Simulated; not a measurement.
**Ba2C (model cell, started as antifluorite): phonon inputs changed**

Aim: a phonon run on Ba2C (model cell, started as antifluorite) at the usual settings, then tests of other inputs against it.

Program: an electronic-structure code. Level of theory: DFT PBEsol, scalar-relativistic, plane waves, norm-conserving pseudopotentials. Results are calculated unless marked as measured.

This is a report of a sequence of runs, with most program output left out.

The structure was built from a prototype and need not be the compound's stable phase.

**1. Starting point**

The structure is cubic, space group Fm-3m (No. 225). The conventional cell has a = 6.877 Å, b = 6.877 Å, c = 6.877 Å, α = 90.00°, β = 90.00°, γ = 90.00°. Nearest to C lie 8 Ba at 2.98 Å. Ba has 4 C at 2.98 Å nearest. Farther neighbours are not listed.

**2. Linear response at the zone centre**

The cell comes from relaxations at this level that are not shown. The zone centre is the only wavevector solved here; it holds the modes that light can see, as far as symmetry allows. No field response is asked, since the mesh shows no gap.

Input file input.yaml:

```yaml
crystal:
  lattice:
    - [0.0, 3.4384504321, 3.4384504321]
    - [3.4384504321, 0.0, 3.4384504321]
    - [3.4384504321, 3.4384504321, 0.0]
  atoms:
    - { symbol: C, position: [0.0, 0.0, 0.0] }
    - { symbol: Ba, position: [0.25, 0.25, 0.25] }
    - { symbol: Ba, position: [0.75, 0.75, 0.75] }
kpoints:
  mp_grid: { grid: [12, 12, 12] }
hamiltonian:
  xc: pbesol
  pseudopotentials: { kind: nc }
scf:
  occupations: { method: methfessel_paxton, width: 0.2 }
output:
  eigenvalues: true
phonons:
  method: dfpt
```

Launch:

```sh
$ dft run input.yaml --threads 4 --pin off --max-ram 7168MiB --backend cpu --events-out ev --progress --plain --runs-dir out
```

Run time: 64 s. Hardware: 4 threads of Arm Neoverse V2, shared host; peak memory 3.4 GiB.

This step gave:

```yaml
volume_per_atom: 27.10 Å³
gap_on_the_k_mesh: 0 eV
sum_rule_residual_before_enforcement: 2.13e-5 eV/Å²
point_group: m-3m
highest_optical_mode_at_the_zone_centre_no_lo_to_term: 231.2 cm⁻¹
lowest_optical_zone_centre_mode: 68.86 cm⁻¹
```

Patterns of degenerate modes are one choice out of their space. Modes at Γ, with each element's share of the kinetic energy:

| mode | frequency (cm⁻¹) | symmetry | C % | Ba % |
| --- | --- | --- | --- | --- |
| 1 | 0.0 | acoustic | 4 | 96 |
| 2 | 0.0 | acoustic | 4 | 96 |
| 3 | 0.0 | acoustic | 4 | 96 |
| 4 | 68.9 | T2g | 0 | 100 |
| 5 | 68.9 | T2g | 0 | 100 |
| 6 | 68.9 | T2g | 0 | 100 |
| 7 | 231.2 | T1u | 96 | 4 |
| 8 | 231.2 | T1u | 96 | 4 |
| 9 | 231.2 | T1u | 96 | 4 |

Displacements in mode 6 (68.9 cm⁻¹), the largest set to 1:
```
C1   0.00  0.00  0.00
Ba2 -0.32 -0.60 -1.00
Ba3  0.32  0.60  1.00
```

Displacements in mode 8 (231.2 cm⁻¹), the largest set to 1:
```
C1   0.00 -0.08  1.00
Ba2  0.00  0.00 -0.04
Ba3  0.00  0.00 -0.04
```

Before it was imposed, the acoustic sum rule was missed by 2.1e-5 eV/Å². Small misses are needed for a sound result but don't prove that mesh and cutoff are converged. The lowest optical mode is real, 68.9 cm⁻¹.

**3. Test: Fermi-Dirac smearing 1 eV**

The change under test: Fermi-Dirac smearing 1 eV. Smearing changes how the states near the Fermi level or the gap screen a displacement. Against the base run the input also has a 2×2×2 q mesh and a cap on SCF iterations.

input.yaml, the sections that differ from step 2:

```yaml
scf:
  occupations: { method: fermi_dirac, width: 1.0 }
  max_iter: 60
phonons:
  method: dfpt
  qmesh: [2, 2, 2]
  temperatures: { t_max: 1000, t_step: 50 }
  qpath:
    path:
      - [[0.0, 0.0, 0.0], [0.5, 0.0, 0.5], [0.625, 0.25, 0.625]]
      - [[0.375, 0.375, 0.75], [0.0, 0.0, 0.0], [0.5, 0.5, 0.5], [0.5, 0.25, 0.75], [0.5, 0.0, 0.5]]
    npoints: 10
# crystal, kpoints, hamiltonian, output: as in step 2
```

Elapsed: 8 min, on 4 threads; peak memory 5.5 GiB.

The run was cut off at the time limit after its SCF cycle had converged; no result of it is taken.

The program's message: “Warning: phonons: the dynam”

The fault put into the input: a smearing of electronvolts.

**4. Test: Gaussian smearing 0.3 eV**

The change under test: Gaussian smearing 0.3 eV. Smearing changes how the states near the Fermi level or the gap screen a displacement. Against the base run the input also has a 2×2×2 q mesh.

input.yaml: that of step 3 with these lines changed.

```diff
@@ -15,4 +15,3 @@
 scf:
-  occupations: { method: fermi_dirac, width: 1.0 }
-  max_iter: 60
+  occupations: { method: gaussian, width: 0.3 }
 output:
```

Elapsed: 7.4 min, on 4 threads; peak memory 5.5 GiB.

This step gave:

```
sum-rule residual before enforcement                    : 1.29e-4 eV/Å²
lowest frequency on the path                            : -32.34 cm⁻¹
highest frequency on the path or at a solved wavevector : 327.1 cm⁻¹
highest optical mode at the zone centre (no LO-TO term) : 229.6 cm⁻¹
lowest optical zone-centre mode                         : 67.69 cm⁻¹
lowest mode on the q mesh (acoustic modes at Γ apart)   : -32.34 cm⁻¹
```

Frequencies (cm⁻¹) solved at each irreducible wavevector; negative means imaginary. Frequencies by wavevector, by row:

| q in reciprocal lattice units | star | mode 1 | mode 2 | mode 3 | mode 4 | mode 5 | mode 6 | mode 7 | mode 8 | mode 9 |
| --- | --- | --- | --- | --- | --- | --- | --- | --- | --- | --- |
| 0 0 0 | 1 | 0 | 0 | 0 | 67.7 | 67.7 | 67.7 | 229.6 | 229.6 | 229.6 |
| 0 0 -0.5 | 4 | 60.2 | 60.2 | 72.4 | 78.1 | 78.1 | 86.8 | 188.8 | 188.8 | 270.6 |
| 0 -0.5 -0.5 | 3 | -32.3 | 35.9 | 35.9 | 86.8 | 86.8 | 111 | 111 | 113.6 | 327.1 |

Patterns of degenerate modes are one choice out of their space. Modes at Γ, with each element's share of the kinetic energy:

| mode | frequency (cm⁻¹) | symmetry | C % | Ba % |
| --- | --- | --- | --- | --- |
| 1 | 0.0 | acoustic | 4 | 96 |
| 2 | 0.0 | acoustic | 4 | 96 |
| 3 | 0.0 | acoustic | 4 | 96 |
| 4 | 67.7 | T2g | 0 | 100 |
| 5 | 67.7 | T2g | 0 | 100 |
| 6 | 67.7 | T2g | 0 | 100 |
| 7 | 229.6 | T1u | 96 | 4 |
| 8 | 229.6 | T1u | 96 | 4 |
| 9 | 229.6 | T1u | 96 | 4 |

With Gaussian smearing 0.3 eV the modes at Γ move by up to 1.6 cm⁻¹.

**5. What came out**

| Item | Value |
| --- | --- |
| highest optical mode at the zone centre (no LO-TO term), base | 231 cm⁻¹ |
| lowest optical zone-centre mode, base | 68.9 cm⁻¹ |
| highest optical mode at the zone centre (no LO-TO term), Gaussian smearing 0.3 eV | 230 cm⁻¹ |
| lowest optical zone-centre mode, Gaussian smearing 0.3 eV | 67.7 cm⁻¹ |

What this shows: With Fermi-Dirac smearing 1 eV the run was stopped at its time limit after 478 s, which says nothing on the setting. With Gaussian smearing 0.3 eV the modes at Γ move by up to 1.6 cm⁻¹. With no gap, or one that is small against the smearing, the frequencies hang on the k mesh and the smearing, most of all near Kohn anomalies. Spin-orbit coupling is left out, which can matter for the heavy elements here. The starting cell was built on a prototype and not taken from a measurement, so the phase need not exist. These are harmonic frequencies at zero temperature: anharmonic shifts, linewidths and thermal expansion are left out.

[Logs are printed without paths, hosts, clocks, repeated set-up lines and the standing remarks that a program may print on its own settings, such as how far it seeks lower states.]

[Hosts, paths, dates, database ids (printed as entryN), source tags and the programs' standing remarks are cut or masked in the printed files.]
